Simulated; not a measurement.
# Calculated records

```json
{"subject": "Simulated STM of Pt(221)", "lattice_ang": [[2.7719, 0.0, 0.0], [0.0, 8.3156, 0.0], [0.0, 0.0, 25.4933]], "atoms": [["Pt", 0.5, 0.8333, 0.3334], ["Pt", 0.0, 0.1111, 0.359], ["Pt", 0.5, 0.3889, 0.3847], ["Pt", 0.0, 0.6667, 0.4103], ["Pt", 0.5, 0.9442, 0.4383], ["Pt", 0.0, 0.2282, 0.4635], ["Pt", 0.5, 0.5121, 0.4885], ["Pt", 0.0, 0.783, 0.517], ["Pt", 0.5, 0.0608, 0.5397], ["Pt", 0.0, 0.3461, 0.5631], ["Pt", 0.5, 0.633, 0.5975], ["Pt", 0.0, 0.9028, 0.622], ["Pt", 0.5, 0.1688, 0.6432], ["Pt", 1.0, 0.4399, 0.6636]], "method": "plane-wave DFT, PBE-D3(BJ), built-in PAW; Tersoff-Hamann images (and 1 further level or step)", "program": "unnamed code", "settings_of_one_run": "cutoff 420 eV, 22×8×1 k-mesh, Fermi-Dirac occupations, smearing width 0.05 eV, surface Pt(221), biases (-0.2, -0.7, -1.5, 0.2, 0.7, 1.5) V, heights (3, 4.5) Å, PAW set soft 2", "cost": "4 runs, 11 min in all on 4 threads of Intel Xeon Platinum 8488C (Sapphire Rapids), shared host (the runs of this entry)", "notes": "The program’s warnings: xc potential rough in thin density. The in-plane cell was held at the value typed in, not relaxed. Spin-orbit coupling is left out, which matters for the bands of elements this heavy.", "results": {"work_function": "5.40 eV", "filled_states_sample_bias_minus_0p2_v_setpoint_the_mean_density_at_3_a": "corrugation 1.2 Å, highest over Pt", "filled_states_sample_bias_minus_0p2_v_setpoint_the_mean_density_at_4p5_a": "corrugation 0.96 Å, highest over Pt", "filled_states_sample_bias_minus_0p7_v_setpoint_the_mean_density_at_3_a": "corrugation 1.2 Å, highest over Pt", "filled_states_sample_bias_minus_0p7_v_setpoint_the_mean_density_at_4p5_a": "corrugation 0.95 Å, highest over Pt", "filled_states_sample_bias_minus_1p5_v_setpoint_the_mean_density_at_3_a": "corrugation 1.2 Å, highest over Pt", "filled_states_sample_bias_minus_1p5_v_setpoint_the_mean_density_at_4p5_a": "corrugation 0.89 Å, highest over Pt", "empty_states_sample_bias_plus_0p2_v_setpoint_the_mean_density_at_3_a": "corrugation 1.5 Å, highest over Pt", "empty_states_sample_bias_plus_0p2_v_setpoint_the_mean_density_at_4p5_a": "corrugation 1.1 Å, highest over Pt", "empty_states_sample_bias_plus_0p7_v_setpoint_the_mean_density_at_3_a": "corrugation 1.2 Å, highest over Pt", "empty_states_sample_bias_plus_0p7_v_setpoint_the_mean_density_at_4p5_a": "corrugation 0.85 Å, highest over Pt", "empty_states_sample_bias_plus_1p5_v_setpoint_the_mean_density_at_3_a": "corrugation 1.2 Å, highest over Pt", "empty_states_sample_bias_plus_1p5_v_setpoint_the_mean_density_at_4p5_a": "corrugation 0.88 Å, highest over Pt"}}
```

[Logs are printed without paths, hosts, clocks, repeated set-up lines and the standing remarks that a program may print on its own settings, such as how far it seeks lower states.]

[Hosts, paths, dates, database ids (printed as entryN), source tags and the programs' standing remarks are cut or masked in the printed files.]
